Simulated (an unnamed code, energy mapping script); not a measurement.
# Spin model of MnSe in the rock-salt structure from collinear orders, part 2 of 2

How strongly do the moments of MnSe in the rock-salt structure couple under PBE+U (5.6 eV)? The plan is to run several orders and fit a Heisenberg model.

PBE with U = 5.6 eV on Mn d, ortho-atomic projectors; plane waves, U on orthogonalised atomic orbitals unless named otherwise, collinear spin, no spin–orbit coupling.

So far. Step 4 (Run 2 (compensated +−; cell A, 4 atoms)): The run ends antiferromagnetic, 14.78 meV a magnetic atom below the parallel order of its cell. Step 5 (Parallel start in cell B (4 atoms)): The run ends ferromagnetic. For each magnetic atom its energy differs from the parallel run of the first cell by 1.45 meV, an error that one common reference would have brought in.

### Step 6. Run 4 (compensated +−; cell B, 4 atoms)

This order reverses 8 of the 12 neighbours at 3.88 Å, 0 of the 6 neighbours at 5.48 Å and 16 of the 24 neighbours at 6.71 Å, counted for an average magnetic atom.

File input.yaml:

```yaml
crystal:
  lattice:
    - [0.0, -2.74061602, -2.74061602]
    - [0.0, 2.74061602, -2.74061602]
    - [5.48123204, 0.0, 0.0]
  atoms:
    - { symbol: Mn, position: [0.5, 0.5, 0.5], spin: 4.5 }
    - { symbol: Mn, position: [0.0, 0.0, 0.0], spin: -4.5 }
    - { symbol: Se, position: [0.5, 0.5, 0.0] }
    - { symbol: Se, position: [0.0, 0.0, 0.5] }
magnetization:
  spin_polarized: true
kpoints:
  mp_grid: { grid: [6, 6, 4] }
hamiltonian:
  xc: pbe
  hubbard:
    sites:
      - { species: Mn, l: d, u_eff: 5.6 }
      - { site: 0, l: d, u_eff: 5.6, starting_ns: [{ spin: up, occupation_matrix: mn1_major }, { spin: down, occupation_matrix: mn1_minor }] }
      - { site: 1, l: d, u_eff: 5.6, starting_ns: [{ spin: up, occupation_matrix: mn1_minor }, { spin: down, occupation_matrix: mn1_major }] }
    projectors: ortho-atomic
    occupation_matrices:
      mn1_major:
        matrix:
          - [0.995, 0.0, 0.0, 0.0, 0.0]
          - [0.0, 0.999, 0.0, 0.0, 0.0]
          - [0.0, 0.0, 0.999, 0.0, 0.0]
          - [0.0, 0.0, 0.0, 0.995, 0.0]
          - [0.0, 0.0, 0.0, 0.0, 0.999]
      mn1_minor:
        matrix:
          - [0.089, 0.0, 0.0, 0.0, 0.0]
          - [0.0, 0.018, 0.0, 0.0, 0.0]
          - [0.0, 0.0, 0.018, 0.0, 0.0]
          - [0.0, 0.0, 0.0, 0.089, 0.0]
          - [0.0, 0.0, 0.0, 0.0, 0.018]
scf:
  occupations: { method: fermi_dirac, width: 0.05 }
output:
  eigenvalues: true
```

Launch:

```console
> dft run input.yaml --threads 4 --pin off --max-ram 8192MiB --backend cpu --events-out ev --progress --plain --runs-dir out
```

Numbers of over 12 decimals in the logs are rounded to 6 here.

Output:

```text
[...]
Crystal: 4 atoms, lattice volume = 82.339 Å³
Basis set: ecut = 420 eV, 1611 PW (Γ)
Bands: 43, of which v1, the nominal top of the filled ones, is band 31 counted from 1 (30 counted from 0)
Symmetry: 16 space group operations
[...]
k-points: 30 of 144
[...]
Starting moments: Σ|m| = 9 μB on 2 of 4 sites
[...]
k-point 1 ↑: bands = [... 27 lower, 8.1999, 8.6361, 9.4185, 9.4185, 12.1502, 12.7606, 13.2517, 13.3864, ... 8 higher]
  k-point 2 ↑: bands = [... 27 lower, 8.6002, 8.6002, 8.9748, 8.9748, 12.7791, 13.2509, 13.3105, 13.9030, ... 8 higher]
  k-point 29 ↓: bands = [... 27 lower, 7.0072, 7.0072, 7.2332, 7.5028, 13.1540, 13.8668, 13.9082, 13.9082, ... 8 higher]
Occupation matrices written to <dir>
[key lines of the parts left out:]
SCF converged after 12 iterations
Magnetization: -0.0000 μB (31.0000 up, 31.0000 down)
Free energy (F): -18735.261593 eV
Fermi energy:    10.742490 eV
```

Run time: 6.9 s. Hardware: 4 threads of Arm Neoverse N1, shared host; peak memory 0.52 GiB.

The run ends antiferromagnetic, 4.82 meV a magnetic atom below the parallel order of its cell.

### Step 7. Run 5 (parallel; cell C, 6 atoms)

A new cell needs its own zero of energy.

File input.yaml:

```yaml
crystal:
  lattice:
    - [0.0, 2.74061602, 2.74061602]
    - [0.0, 2.74061602, -2.74061602]
    - [-8.22184806, -2.74061602, 0.0]
  atoms:
    - { symbol: Mn, position: [0.0, 0.0, 0.0], spin: 4.5 }
    - { symbol: Mn, position: [0.333333333, 0.333333333, 0.666666667], spin: 4.5 }
    - { symbol: Mn, position: [0.666666667, 0.666666667, 0.333333333], spin: 4.5 }
    - { symbol: Se, position: [0.833333333, 0.833333333, 0.666666667] }
    - { symbol: Se, position: [0.166666667, 0.166666667, 0.333333333] }
    - { symbol: Se, position: [0.5, 0.5, 0.0] }
magnetization:
  spin_polarized: true
kpoints:
  mp_grid: { grid: [6, 6, 6] }
hamiltonian:
  xc: pbe
  hubbard:
    sites:
      - { species: Mn, l: d, u_eff: 5.6 }
      - { site: 0, l: d, u_eff: 5.6, starting_ns: [{ spin: up, occupation_matrix: mn1_major }, { spin: down, occupation_matrix: mn1_minor }] }
      - { site: 1, l: d, u_eff: 5.6, starting_ns: [{ spin: up, occupation_matrix: mn1_major }, { spin: down, occupation_matrix: mn1_minor }] }
      - { site: 2, l: d, u_eff: 5.6, starting_ns: [{ spin: up, occupation_matrix: mn1_major }, { spin: down, occupation_matrix: mn1_minor }] }
    projectors: ortho-atomic
    occupation_matrices:
      mn1_major:
        matrix:
          - [0.995, 0.0, 0.0, 0.0, 0.0]
          - [0.0, 0.999, 0.0, 0.0, 0.0]
          - [0.0, 0.0, 0.999, 0.0, 0.0]
          - [0.0, 0.0, 0.0, 0.995, 0.0]
          - [0.0, 0.0, 0.0, 0.0, 0.999]
      mn1_minor:
        matrix:
          - [0.089, 0.0, 0.0, 0.0, 0.0]
          - [0.0, 0.018, 0.0, 0.0, 0.0]
          - [0.0, 0.0, 0.018, 0.0, 0.0]
          - [0.0, 0.0, 0.0, 0.089, 0.0]
          - [0.0, 0.0, 0.0, 0.0, 0.018]
scf:
  occupations: { method: fermi_dirac, width: 0.05 }
output:
  eigenvalues: true
```

Output:

```text
[...]
Crystal: 6 atoms, lattice volume = 123.508 Å³
Basis set: ecut = 420 eV, 2431 PW (Γ)
Bands: 64, of which v1, the nominal top of the filled ones, is band 47 counted from 1 (46 counted from 0)
Symmetry: 48 space group operations
[...]
k-points: 30 of 216
[...]
Starting moments: Σ|m| = 13.5 μB on 3 of 6 sites
[...]
k-point 0 ↑: bands = [... 43 lower, 4.2126, 4.2126, 7.1277, 7.1277, 8.3613, 8.3613, 8.3613, 8.3613, ... 13 higher]
  k-point 1 ↑: bands = [... 43 lower, 4.2897, 4.2897, 6.5905, 7.5580, 8.1032, 8.1032, 8.6634, 8.6634, ... 13 higher]
  k-point 2 ↑: bands = [... 43 lower, 4.3474, 4.6122, 5.9568, 7.9279, 7.9279, 7.9353, 8.8075, 8.9693, ... 13 higher]
  k-point 29 ↓: bands = [... 43 lower, 13.1666, 13.5172, 13.7252, 13.7452, 13.9052, 14.0685, 14.1756, 14.3718, ... 13 higher]
Occupation matrices written to <dir>
[key lines of the parts left out:]
SCF converged after 12 iterations
Magnetization: 15.0000 μB (54.0000 up, 39.0000 down)
Free energy (F): -28102.878903 eV
Fermi energy:    10.786219 eV
```

Elapsed: 17 s, on 4 threads; peak memory 0.74 GiB; 63 s of CPU time.

The run ends ferromagnetic. For each magnetic atom its energy differs from the parallel run of the first cell by 1.13 meV, an error that one common reference would have brought in.

### Step 8. Uncompensated ++− start in cell C (6 atoms)

This order reverses 5.33 of the 12 neighbours at 3.88 Å, 1.33 of the 6 neighbours at 5.48 Å and 16 of the 24 neighbours at 6.71 Å, counted for an average magnetic atom.

Changes to input.yaml since step 7:

```diff
@@ -8,3 +8,3 @@
     - { symbol: Mn, position: [0.333333333, 0.333333333, 0.666666667], spin: 4.5 }
-    - { symbol: Mn, position: [0.666666667, 0.666666667, 0.333333333], spin: 4.5 }
+    - { symbol: Mn, position: [0.666666667, 0.666666667, 0.333333333], spin: -4.5 }
     - { symbol: Se, position: [0.833333333, 0.833333333, 0.666666667] }
@@ -23,3 +23,3 @@
       - { site: 1, l: d, u_eff: 5.6, starting_ns: [{ spin: up, occupation_matrix: mn1_major }, { spin: down, occupation_matrix: mn1_minor }] }
-      - { site: 2, l: d, u_eff: 5.6, starting_ns: [{ spin: up, occupation_matrix: mn1_major }, { spin: down, occupation_matrix: mn1_minor }] }
+      - { site: 2, l: d, u_eff: 5.6, starting_ns: [{ spin: up, occupation_matrix: mn1_minor }, { spin: down, occupation_matrix: mn1_major }] }
     projectors: ortho-atomic
```

Output:

```text
[...]
Crystal: 6 atoms, lattice volume = 123.508 Å³
Basis set: ecut = 420 eV, 2431 PW (Γ)
Bands: 64, of which v1, the nominal top of the filled ones, is band 47 counted from 1 (46 counted from 0)
Symmetry: 16 space group operations
[...]
k-points: 30 of 216
[...]
Starting moments: Σ|m| = 13.5 μB on 3 of 6 sites
[...]
k-point 1 ↑: bands = [... 43 lower, 8.1221, 8.6590, 8.6590, 9.3570, 9.6116, 9.6116, 11.7223, 12.4743, ... 13 higher]
  k-point 2 ↑: bands = [... 43 lower, 7.9858, 8.7931, 8.9298, 8.9298, 9.4686, 9.4686, 11.3715, 12.7650, ... 13 higher]
  k-point 29 ↓: bands = [... 43 lower, 7.9292, 11.8814, 12.8479, 12.9010, 13.1414, 13.1650, 13.7152, 13.9797, ... 13 higher]
Occupation matrices written to <dir>
[key lines of the parts left out:]
SCF converged after 12 iterations
Magnetization: 5.0000 μB (49.0000 up, 44.0000 down)
Free energy (F): -28102.907438 eV
Fermi energy:    10.922573 eV
```

Elapsed: 17 s, on 4 threads; peak memory 0.75 GiB.

The run ends ferrimagnetic, 9.71 meV a magnetic atom below the parallel order of its cell.

### Step 9. Order 7: parallel, cell D of 6 atoms

The parallel order again, as the reference for this cell.

This run holds the same structure in another cell (b 3.876 → 5.481 Å, c 8.667 → 6.713 Å, α 102.9 → 114.1°, β 102.9 → 106.8°).

File input.yaml:

```yaml
crystal:
  lattice:
    - [0.0, -2.74061602, -2.74061602]
    - [-5.48123204, 0.0, 0.0]
    - [2.74061602, 5.48123204, -2.74061602]
  atoms:
    - { symbol: Mn, position: [0.666666667, 0.666666667, 0.333333333], spin: 4.5 }
    - { symbol: Mn, position: [0.333333333, 0.333333333, 0.666666667], spin: 4.5 }
    - { symbol: Mn, position: [0.0, 0.0, 0.0], spin: 4.5 }
    - { symbol: Se, position: [0.666666667, 0.166666667, 0.333333333] }
    - { symbol: Se, position: [0.333333333, 0.833333333, 0.666666667] }
    - { symbol: Se, position: [0.0, 0.5, 0.0] }
magnetization:
  spin_polarized: true
kpoints:
  mp_grid: { grid: [6, 6, 6] }
hamiltonian:
  xc: pbe
  hubbard:
    sites:
      - { species: Mn, l: d, u_eff: 5.6 }
      - { site: 0, l: d, u_eff: 5.6, starting_ns: [{ spin: up, occupation_matrix: mn1_major }, { spin: down, occupation_matrix: mn1_minor }] }
      - { site: 1, l: d, u_eff: 5.6, starting_ns: [{ spin: up, occupation_matrix: mn1_major }, { spin: down, occupation_matrix: mn1_minor }] }
      - { site: 2, l: d, u_eff: 5.6, starting_ns: [{ spin: up, occupation_matrix: mn1_major }, { spin: down, occupation_matrix: mn1_minor }] }
    projectors: ortho-atomic
    occupation_matrices:
      mn1_major:
        matrix:
          - [0.995, 0.0, 0.0, 0.0, 0.0]
          - [0.0, 0.999, 0.0, 0.0, 0.0]
          - [0.0, 0.0, 0.999, 0.0, 0.0]
          - [0.0, 0.0, 0.0, 0.995, 0.0]
          - [0.0, 0.0, 0.0, 0.0, 0.999]
      mn1_minor:
        matrix:
          - [0.089, 0.0, 0.0, 0.0, 0.0]
          - [0.0, 0.018, 0.0, 0.0, 0.0]
          - [0.0, 0.0, 0.018, 0.0, 0.0]
          - [0.0, 0.0, 0.0, 0.089, 0.0]
          - [0.0, 0.0, 0.0, 0.0, 0.018]
scf:
  occupations: { method: fermi_dirac, width: 0.05 }
output:
  eigenvalues: true
```

Output:

```text
[...]
Crystal: 6 atoms, lattice volume = 123.508 Å³
Basis set: ecut = 420 eV, 2453 PW (Γ)
Bands: 64, of which v1, the nominal top of the filled ones, is band 47 counted from 1 (46 counted from 0)
Symmetry: 24 space group operations
[...]
k-points: 46 of 216
[...]
Starting moments: Σ|m| = 13.5 μB on 3 of 6 sites
[...]
k-point 0 ↑: bands = [... 43 lower, 4.5437, 4.5437, 6.5118, 6.5118, 6.7724, 6.7724, 9.3960, 9.3960, ... 13 higher]
  k-point 1 ↑: bands = [... 43 lower, 4.4096, 4.7916, 6.1413, 6.4670, 6.8337, 7.4661, 8.6454, 8.9357, ... 13 higher]
  k-point 2 ↑: bands = [... 43 lower, 4.3588, 5.0223, 5.6393, 6.6559, 7.4447, 7.9102, 8.0802, 8.1618, ... 13 higher]
  k-point 45 ↓: bands = [... 43 lower, 13.8795, 13.9453, 13.9798, 14.1525, 14.1852, 14.2011, 14.4009, 14.4286, ... 13 higher]
Occupation matrices written to <dir>
[key lines of the parts left out:]
SCF converged after 12 iterations
Magnetization: 15.0000 μB (54.0000 up, 39.0000 down)
Free energy (F): -28102.882473 eV
Fermi energy:    10.787766 eV
```

The job ended after 25 s (4 threads; peak memory 0.9 GiB; 94 s of CPU time).

The run ends ferromagnetic. For each magnetic atom its energy differs from the parallel run of the first cell by -0.07 meV, an error that one common reference would have brought in.

### Step 10. Uncompensated ++− start in cell D (6 atoms)

This order reverses 6.67 of the 12 neighbours at 3.88 Å, 2.67 of the 6 neighbours at 5.48 Å and 8 of the 24 neighbours at 6.71 Å, counted for an average magnetic atom.

Changes to input.yaml since step 9:

```diff
@@ -8,3 +8,3 @@
     - { symbol: Mn, position: [0.333333333, 0.333333333, 0.666666667], spin: 4.5 }
-    - { symbol: Mn, position: [0.0, 0.0, 0.0], spin: 4.5 }
+    - { symbol: Mn, position: [0.0, 0.0, 0.0], spin: -4.5 }
     - { symbol: Se, position: [0.666666667, 0.166666667, 0.333333333] }
@@ -23,3 +23,3 @@
       - { site: 1, l: d, u_eff: 5.6, starting_ns: [{ spin: up, occupation_matrix: mn1_major }, { spin: down, occupation_matrix: mn1_minor }] }
-      - { site: 2, l: d, u_eff: 5.6, starting_ns: [{ spin: up, occupation_matrix: mn1_major }, { spin: down, occupation_matrix: mn1_minor }] }
+      - { site: 2, l: d, u_eff: 5.6, starting_ns: [{ spin: up, occupation_matrix: mn1_minor }, { spin: down, occupation_matrix: mn1_major }] }
     projectors: ortho-atomic
```

Output:

```text
[...]
Crystal: 6 atoms, lattice volume = 123.508 Å³
Basis set: ecut = 420 eV, 2453 PW (Γ)
Bands: 64, of which v1, the nominal top of the filled ones, is band 47 counted from 1 (46 counted from 0)
Symmetry: 8 space group operations
[...]
k-points: 46 of 216
[...]
Starting moments: Σ|m| = 13.5 μB on 3 of 6 sites
[...]
k-point 1 ↑: bands = [... 43 lower, 7.3773, 8.3254, 8.9742, 9.5485, 9.5523, 9.8536, 12.4220, 12.9129, ... 13 higher]
  k-point 2 ↑: bands = [... 43 lower, 7.9109, 8.0311, 8.0455, 9.2393, 9.4676, 10.3172, 11.8198, 13.3391, ... 13 higher]
  k-point 45 ↓: bands = [... 43 lower, 9.6011, 13.4392, 13.8120, 13.8169, 13.8340, 14.0259, 14.0923, 14.1765, ... 13 higher]
Occupation matrices written to <dir>
[key lines of the parts left out:]
SCF converged after 12 iterations
Magnetization: 5.0000 μB (49.0000 up, 44.0000 down)
Free energy (F): -28102.917111 eV
Fermi energy:    10.880764 eV
```

Elapsed: 26 s, on 4 threads; peak memory 0.92 GiB; 96 s of CPU time.

The run ends ferrimagnetic, 11.73 meV a magnetic atom below the parallel order of its cell.

### Step 11. From energies to couplings

Each energy difference is a sum of couplings weighted by the pairs that the order reverses. A few near shells are fitted to the differences by least squares. Energies are those extrapolated to zero occupation width, not the free energies F.

The orders side by side; each is measured from the parallel order in the same cell and on the same mesh:

| order | atoms | energy (meV a magnetic atom) | moments (μB) | moments kept as typed | opposed neighbours at 3.88, 5.48, 6.71 Å |
| --- | --- | --- | --- | --- | --- |
| parallel in cell A | 4 | 0.00 | 4.62 | yes | 0, 0, 0 |
| compensated +− in cell A | 4 | -14.78 | 4.56 | yes | 6, 6, 12 |
| parallel in cell B | 4 | 0.00 | 4.63 | yes | 0, 0, 0 |
| compensated +− in cell B | 4 | -4.82 | 4.61 | yes | 8, 0, 16 |
| parallel in cell C | 6 | 0.00 | 4.62 | yes | 0, 0, 0 |
| uncompensated ++− in cell C | 6 | -9.71 | 4.58 to 4.61 | yes | 5.33, 1.33, 16 |
| parallel in cell D | 6 | 0.00 | 4.63 | yes | 0, 0, 0 |
| uncompensated ++− in cell D | 6 | -11.73 | 4.56 to 4.59 | yes | 6.67, 2.67, 8 |

Fitted to E = −Σ J e·e over ordered pairs of unit vectors (J > 0 favours parallel moments):

| pair | distance (Å) | neighbours | J (meV) |
| --- | --- | --- | --- |
| Mn–Mn | 3.88 | 12 | -0.278 |
| Mn–Mn | 5.48 | 6 | -0.917 |
| Mn–Mn | 6.71 | 24 | -0.0729 |

Adding the shell at 7.75 Å gives -0.11, -0.93, -0.094 and -0.28 meV, an exact solve that tests nothing.

Limits of this fit: it misses the energies by up to 2.0 meV, so no temperature is drawn.

### Step 12. Against another level

The first set of orders, under PBE+U (1.32 eV), took 8.7 min of CPU time summed over its finished orders (seed run apart), these 7.3 min.

| quantity | this set | first set |
| --- | --- | --- |
| J at 3.88 Å, meV | -0.278 | -2.10 |
| J at 5.48 Å, meV | -0.917 | -6.69 |
| J at 6.71 Å, meV | -0.0729 | -0.106 |

The coupling that led in the first set goes from -6.69 to -0.917 meV.

### Step 13. Summary of results

| Quantity | Value |
| --- | --- |
| lowest order tried | compensated +− in cell A |
| largest fitted value, Mn–Mn at 5.48 Å | -0.917 meV |

**Reading.** Of the orders tried, MnSe in the rock-salt structure prefers the order “compensated +− in cell A” under PBE+U (5.6 eV), with 6 of 12 neighbours at 3.88 Å, 6 of 6 neighbours at 5.48 Å and 12 of 24 neighbours at 6.71 Å opposed. The coupling at 5.48 Å is 0.14 times that of the first set, at 0.84 times the CPU time. The largest fitted coupling is the Mn–Mn pair at 5.48 Å, antiferromagnetic at -0.92 meV, across a ligand at about 180°. It also takes up the part of reversed shells that are not fitted, so neither its size nor its rank as a single path is established. The orders also reverse pairs at 7.75 Å, which are not fitted, so the fitted values hold their part too. With 4 differences for 3 couplings the fit misses by 2.0 meV at most, which is not small: farther shells, terms beyond the Heisenberg form or the mesh can cause that. In the fitted orders moments change by up to 1.4 % against the parallel run of the same cell, so their size stays put. The cell was built from a prototype and relaxed; a distortion that needs a larger cell, or another structure that the compound may prefer, is not captured.

[Logs and program files are shortened in this print: banners, set-up blocks, solver, clock and traceback lines can be left out without a mark of their own.]

[Logs are printed without paths, hosts, clocks, repeated set-up lines and the standing remarks that a program may print on its own settings, such as how far it seeks lower states.]

[Hosts, paths, dates, database ids (printed as entryN), source tags and the programs' standing remarks are cut or masked in the printed files.]

[Where a cell is said to come from a database of computed structures, the database is the Materials Project.]
